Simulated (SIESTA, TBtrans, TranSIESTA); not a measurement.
# 11 atomic layers of GaAs(001), As-terminated, between Pd(100) leads (relaxed at zero bias, lead layers held): electron transport, part 2 of 2

A study of how the conductance of 11 atomic layers of GaAs(001), As-terminated, between Pd(100) leads (relaxed at zero bias, lead layers held) changes with the level of theory. The current runs along the third cell vector; the first and last atoms are layers of the leads.

SIESTA 5.4.2, TranSIESTA 5.4.2 and TBtrans 5.4.2; PBE, numerical atomic orbitals (DZP), PseudoDojo norm-conserving files converted to PSML; other levels are named step by step (the session's first sound run).

So far, transmission at the Fermi level: step 6 (transmission at zero bias) 0.0705. Also open channels of the lead: step 6 3.16.

In doubt: a PseudoDojo file used here is known to give poor structures and forces (steps 8, 11, 12), which bears on pressures, cells, forces and phonons.

## (8) T(E) at 0 V

This step: PBE, numerical atomic orbitals (SZP), PseudoDojo norm-conserving files converted to PSML; Hamiltonian of the periodic cell between leads' self-energies (TBtrans 5.4.2).

TBT.fdf

```
TS.Voltage 0 eV
TBT.HS DEV.TSHS
%block TBT.k
  14 0 0 0.0
  0 14 0 0.0
  0 0 1 0.0
%endblock TBT.k
%block TBT.Contour.line
  from -0.62 eV to 0.62 eV
  delta 0.04 eV
  method mid-rule
%endblock TBT.Contour.line
TBT.T.Bulk true
TBT.DOS.Gf true
TBT.T.Eig 0
TBT.Elecs.Eta 0.0001 eV
%include DEV.fdf
```

Run with:

```bash
> OMP_NUM_THREADS=1 mpirun -n 4 tbtrans TBT.fdf > szp.tbt0.out
```

The job ended after 97 s (4 MPI ranks of Arm Neoverse V2, shared host; peak memory 0.22 GiB).

One spin. Table of transmission by energy, zero at the Fermi level:

```tsv
energy (eV)	transmission
-0.600	0.0454
-0.560	0.0443
-0.480	0.0419
-0.440	0.0398
-0.360	0.0455
-0.320	0.0658
-0.240	0.0564
-0.200	0.0680
-0.160	0.0570
-0.080	0.0742
-0.040	0.0646
0.000	0.0652
0.040	0.0573
0.080	0.0605
0.120	0.0793
0.160	0.0665
0.200	0.0277
0.240	0.0258
0.320	0.0274
0.360	0.0335
0.440	0.0297
0.480	0.0307
0.560	0.0332
0.600	0.0353
```

The conductance is 0.0637 G0, 3.7 % under that of the case periodic cell. Per area that is a resistance of 0.0314 Ω µm².

## (9) The junction at zero bias, case functional LDA, periodic cell

This step: LDA, numerical atomic orbitals (DZP), PseudoDojo norm-conserving files converted to PSML; periodic run of the junction (SIESTA 5.4.2).

Changed here: functional LDA, periodic cell. The functional moves the levels of the channel against the Fermi level. The electrode was run again at this level first.

DEV.fdf

```
SystemLabel DEV
NumberOfAtoms 37
NumberOfSpecies 3
%block ChemicalSpeciesLabel
  1 46 Pd
  2 33 As
  3 31 Ga
%endblock ChemicalSpeciesLabel
LatticeConstant 1.0 Ang
%block LatticeVectors
  3.940000 0.000000 0.000000
  0.000000 3.940000 0.000000
  0.000000 0.000000 41.990242
%endblock LatticeVectors
AtomicCoordinatesFormat Ang
%block AtomicCoordinatesAndAtomicSpecies
  0.000000 0.000000 0.985000 1
  1.970000 1.970000 0.985000 1
  1.970000 0.000000 2.955000 1
  0.000000 1.970000 2.955000 1
  0.000000 0.000000 4.925000 1
  1.970000 1.970000 4.925000 1
  1.970000 0.000000 6.895000 1
  0.000000 1.970000 6.895000 1
  0.000000 0.000000 8.898115 1
  1.970000 1.970000 8.851780 1
  1.970000 -0.000000 10.809752 1
  0.000000 1.970000 10.937600 1
  -0.000000 -0.000000 12.484055 2
  1.970000 0.000000 14.104060 3
  1.970000 1.970000 15.587205 2
  0.000000 1.970000 17.067426 3
  -0.000000 0.000000 18.535911 2
  1.970000 0.000000 20.010206 3
  1.970000 1.970000 21.485055 2
  -0.000000 1.970000 22.953090 3
  -0.000000 0.000000 24.433216 2
  1.970000 -0.000000 25.915875 3
  1.970000 1.970000 27.535567 2
  1.970000 0.000000 29.210768 1
  0.000000 1.970000 29.082831 1
  0.000000 0.000000 31.170592 1
  1.970000 1.970000 31.123535 1
  1.970000 0.000000 33.121293 1
  -0.000000 1.970000 33.135895 1
  0.000000 0.000000 35.095242 1
  1.970000 1.970000 35.095242 1
  1.970000 0.000000 37.065242 1
  0.000000 1.970000 37.065242 1
  0.000000 0.000000 39.035242 1
  1.970000 1.970000 39.035242 1
  1.970000 0.000000 41.005242 1
  0.000000 1.970000 41.005242 1
%endblock AtomicCoordinatesAndAtomicSpecies
XC.Functional LDA
XC.Authors PW92
PAO.BasisSize DZP
PAO.EnergyShift 0.01 Ry
PAO.SplitNorm 0.15
Mesh.Cutoff 300 Ry
ElectronicTemperature 300 K
Spin non-polarized
MaxSCFIterations 200
SCF.MustConverge true
SCF.DM.Tolerance 0.0001
SCF.H.Tolerance 0.001 eV
SCF.Mixer.Method Pulay
SCF.Mixer.Weight 0.05
SCF.Mixer.History 10
WriteMullikenPop 1
%block kgrid.MonkhorstPack
  8 0 0 0.0
  0 8 0 0.0
  0 0 2 0.0
%endblock kgrid.MonkhorstPack
%block TS.Elecs
  Left
  Right
%endblock TS.Elecs
%block TS.Elec.Left
  HS ELEC.TSHS
  DM-init bulk
  chemical-potential Left
  semi-inf-direction -A3
  electrode-position 1
  bulk true
  Eta 0.0001 eV
  Out-of-core false
  tbt.Out-of-core false
%endblock TS.Elec.Left
%block TS.Elec.Right
  HS ELEC.TSHS
  DM-init bulk
  chemical-potential Right
  semi-inf-direction +A3
  electrode-position end -1
  bulk true
  Eta 0.0001 eV
  Out-of-core false
  tbt.Out-of-core false
%endblock TS.Elec.Right
%block TS.ChemPots
  Left
  Right
%endblock TS.ChemPots
%block TS.ChemPot.Left
  mu V/2
  contour.eq
    begin
      C-Left
      T-Left
    end
%endblock TS.ChemPot.Left
%block TS.Contour.C-Left
  part circle
  from -110.0 eV + V/2 to -10 kT + V/2
  points 40
  method g-legendre
%endblock TS.Contour.C-Left
%block TS.Contour.T-Left
  part tail
  from prev to inf
  points 10
  method g-fermi
%endblock TS.Contour.T-Left
%block TS.ChemPot.Right
  mu -V/2
  contour.eq
    begin
      C-Right
      T-Right
    end
%endblock TS.ChemPot.Right
%block TS.Contour.C-Right
  part circle
  from -110.0 eV - V/2 to -10 kT - V/2
  points 40
  method g-legendre
%endblock TS.Contour.C-Right
%block TS.Contour.T-Right
  part tail
  from prev to inf
  points 10
  method g-fermi
%endblock TS.Contour.T-Right
TS.Elecs.Neglect.Principal true
TS.Contours.Eq.Pole 2.5 eV
%block TS.Contours.nEq
  neq
%endblock TS.Contours.nEq
%block TS.Contour.nEq.neq
  part line
  from -|V|/2 - 5 kT to |V|/2 + 5 kT
  delta 0.02 eV
  method mid-rule
%endblock TS.Contour.nEq.neq
Diag.ParallelOverK true
SaveElectrostaticPotential true
DM.UseSaveDM true
SolutionMethod diagon
TS.HS.Save true
```

Run with:

```bash
> OMP_NUM_THREADS=1 mpirun -n 4 siesta DEV.fdf > lda.scf0.out
```

Elapsed: 17 min, on 4 MPI ranks; peak memory 1.8 GiB.

Counted from each run's Fermi level, the end layer's on-site energies lie 0.013 eV from those of the bulk electrode, a small step on average. The largest force on an atom between the electrode layers is 0.42 eV/Å.

## (10) T(E) at 0 V (run 2)

This step: LDA, numerical atomic orbitals (DZP), PseudoDojo norm-conserving files converted to PSML; Hamiltonian of the periodic cell between leads' self-energies (TBtrans 5.4.2).

TBT.fdf is that of step 8.

Run with:

```bash
> OMP_NUM_THREADS=1 mpirun -n 4 tbtrans TBT.fdf > lda.tbt0.out
```

Wall time 4.8 min (4 MPI ranks); peak memory 0.25 GiB.

One spin. Table of transmission by energy, zero at the Fermi level:

energy (eV), transmission and a bar from the least value:
```
   -0.600     0.0587 #############
   -0.560     0.0551 ###########
   -0.520     0.0506 #########
   -0.480     0.0500 ########
   -0.440     0.0475 #######
   -0.400     0.0520 #########
   -0.360     0.0552 ###########
   -0.320     0.0785 ######################
   -0.280     0.0692 ##################
   -0.240     0.0673 #################
   -0.200     0.0765 #####################
   -0.160     0.0784 ######################
   -0.120     0.0851 ##########################
   -0.080     0.0828 ########################
   -0.040     0.0793 #######################
    0.000     0.0857 ##########################
    0.040     0.0754 #####################
    0.080     0.0749 #####################
    0.120     0.0940 ##############################
    0.160     0.0913 #############################
    0.200     0.0578 ############
    0.240     0.0332 
    0.280     0.0353 #
    0.320     0.0426 #####
    0.360     0.0475 #######
    0.400     0.0446 ######
    0.440     0.0488 ########
    0.480     0.0523 #########
    0.520     0.0566 ############
    0.560     0.0619 ##############
    0.600     0.0662 ################
```

The conductance is 0.0809 G0, 22 % over that of the case periodic cell. The layers next to the electrodes carry up to 2.8 times the density of states of their neighbours, as a mean over the energy window, which a clean join to the bulk electrodes would not give, so these densities of states aren't the junction's own. In two junctions of this kind that were run again with their own Hamiltonian in the electrode layers, the excess vanished and the conductance moved by 4 and 5 % (one of them with a smaller broadening too); single k-points can move more. Per area that is a resistance of 0.0248 Ω µm².

## (11) The junction at zero bias

This step: PBE, numerical atomic orbitals (DZP), PseudoDojo norm-conserving files converted to PSML; periodic run of the junction (SIESTA 5.4.2).

 The transverse mesh named in this case acts in the transmission step alone.

DEV.fdf, as its differences from that of step 9:

```diff
@@ -54,4 +54,4 @@
 %endblock AtomicCoordinatesAndAtomicSpecies
-XC.Functional LDA
-XC.Authors PW92
+XC.Functional GGA
+XC.Authors PBE
 PAO.BasisSize DZP
```

Run with:

```bash
> OMP_NUM_THREADS=1 mpirun -n 4 siesta DEV.fdf > dense.scf0.out
```

The job ended after 19 min (4 MPI ranks; peak memory 1.8 GiB).

Counted from each run's Fermi level, the end layer's on-site energies lie 0.012 eV from those of the bulk electrode, a small step on average.

## (12) Transmission at zero bias

This step: PBE, numerical atomic orbitals (DZP), PseudoDojo norm-conserving files converted to PSML; Hamiltonian of the periodic cell between leads' self-energies (TBtrans 5.4.2).

TBT.fdf, as its differences from that of step 10:

```diff
@@ -3,4 +3,4 @@
 %block TBT.k
-  14 0 0 0.0
-  0 14 0 0.0
+  28 0 0 0.0
+  0 28 0 0.0
   0 0 1 0.0
```

Run with:

```bash
> OMP_NUM_THREADS=1 mpirun -n 4 tbtrans TBT.fdf > dense.tbt0.out
```

Elapsed: 18 min, on 4 MPI ranks; peak memory 0.26 GiB.

One spin. The transmission by energy, zero at the Fermi level:

energy (eV), transmission and a bar from the least value:
```
   -0.600     0.0442 ##########
   -0.560     0.0425 #########
   -0.520     0.0429 ##########
   -0.480     0.0425 #########
   -0.440     0.0434 ##########
   -0.400     0.0458 ############
   -0.360     0.0475 #############
   -0.320     0.0542 ##################
   -0.280     0.0590 #####################
   -0.240     0.0596 #####################
   -0.200     0.0639 #########################
   -0.160     0.0658 ##########################
   -0.120     0.0703 #############################
   -0.080     0.0716 ##############################
   -0.040     0.0654 ##########################
    0.000     0.0637 ########################
    0.040     0.0609 ######################
    0.080     0.0624 #######################
    0.120     0.0591 #####################
    0.160     0.0568 ###################
    0.200     0.0492 ##############
    0.240     0.0406 ########
    0.280     0.0551 ##################
    0.320     0.0374 ######
    0.360     0.0318 ##
    0.400     0.0295 
    0.440     0.0335 ###
    0.480     0.0364 #####
    0.520     0.0384 ######
    0.560     0.0423 #########
    0.600     0.0460 ############
```

The conductance is 0.0639 G0, 3.4 % under that of the case periodic cell. Per area that is a resistance of 0.0313 Ω µm².

## (13) The ladder of levels

This step: transmission of one junction over levels of basis, functional and code, with cost (SIESTA post-processed).

The levels are set side by side. They share one geometry, unless a row names other leads, so they differ by the settings that each row names.

Times from shared hosts; unsound rungs are left out. Ladder, by row:

```tsv
level	program	T at E_F, sum over listed spins	conductance (G0)	r.m.s. of T(E) from the first row	core-minutes, all zero-bias steps
periodic cell	TBtrans	0.0705	0.06618	0	91.14
basis SZP, periodic cell	TBtrans	0.06522	0.06373	0.006557	34.05
functional LDA, periodic cell	TBtrans	0.08565	0.08091	0.01308	88.47
periodic cell, transverse k mesh 28×28	TBtrans	0.06373	0.06393	0.007465	146.9
```

1e-10 stands for smaller values and for energies where a level's lead has no channel. Table of transmission by energy, zero at the Fermi level:

```tsv
energy (eV)	periodic cell	basis SZP, periodic cell	functional LDA, periodic cell	periodic cell, transverse k mesh …
-0.600	0.0468	0.0454	0.0587	0.0442
-0.560	0.0447	0.0443	0.0551	0.0425
-0.520	0.0428	0.0426	0.0506	0.0429
-0.440	0.0396	0.0398	0.0475	0.0434
-0.400	0.0433	0.0429	0.0520	0.0458
-0.360	0.0455	0.0455	0.0552	0.0475
-0.320	0.0655	0.0658	0.0785	0.0542
-0.280	0.0563	0.0555	0.0692	0.0590
-0.200	0.0621	0.0680	0.0765	0.0639
-0.160	0.0612	0.0570	0.0784	0.0658
-0.120	0.0733	0.0668	0.0851	0.0703
-0.080	0.0696	0.0742	0.0828	0.0716
-0.040	0.0647	0.0646	0.0793	0.0654
0.000	0.0705	0.0652	0.0857	0.0637
0.040	0.0607	0.0573	0.0754	0.0609
0.080	0.0619	0.0605	0.0749	0.0624
0.120	0.0711	0.0793	0.0940	0.0591
0.160	0.0734	0.0665	0.0913	0.0568
0.200	0.0493	0.0277	0.0578	0.0492
0.280	0.0283	0.0241	0.0353	0.0551
0.320	0.0340	0.0274	0.0426	0.0374
0.360	0.0381	0.0335	0.0475	0.0318
0.400	0.0354	0.0318	0.0446	0.0295
0.440	0.0354	0.0297	0.0488	0.0335
0.520	0.0390	0.0316	0.0566	0.0384
0.560	0.0450	0.0332	0.0619	0.0423
0.600	0.0498	0.0353	0.0662	0.0460
```

## (14) What came out

```json
{
 "conductance, periodic cell": "0.0662 G₀",
 "conductance, basis SZP, periodic cell": "0.0637 G₀",
 "conductance, functional LDA, periodic cell": "0.0809 G₀",
 "conductance, periodic cell, transverse k mesh 28×28": "0.0639 G₀",
 "largest force component left on a free atom in the relaxation shown, at its settings": "0.0599 eV/Å"
}
```

**Reading.** The conductance is 0.0662 G0 by periodic cell and spans 0.0637 (basis SZP, periodic cell) to 0.0809 G0 (functional LDA, periodic cell) over the 4 levels of the ladder counted here; side tests aren't counted. So the choice matters moderately. In the case periodic cell the junction passes 2.1 % of what the lead's channels allow. Among rungs that give a conductance the cost spans 34 to 147 core-minutes on shared hosts, where costs within about 30 % count as alike and the number of cycles enters too; among the ladder's rungs the cheapest within 10 % of the conductance by periodic cell is basis SZP, periodic cell, a match at the Fermi level that need not hold over the whole curve. In the case basis SZP, periodic cell T(E) doesn't run one way near the Fermi level; it lies from 0.057 to 0.074 within 0.08 eV. T(E) is not on one transverse mesh throughout (14×14 and 28×28), so differences between cases hold the meshes' errors too. The join to the bulk electrodes is poor in 1 of the transmission runs shown, as the density of states beside them shows, so differences of a few per cent between cases aren't significant. The barrier is strained to the lead's lattice, with one termination and registry; semilocal functionals give it too small a gap. Of the session's 16 records, 4 are not shown: repeated electrode runs and relaxations, cycles of the same form as earlier ones, some side tests of settings, or summaries that rest on unsound runs.

[Logs are printed without paths, hosts, clocks, repeated set-up lines and the standing remarks that a program may print on its own settings, such as how far it seeks lower states.]

[Hosts, paths, dates, database ids (printed as entryN), source tags and the programs' standing remarks are cut or masked in the printed files.]
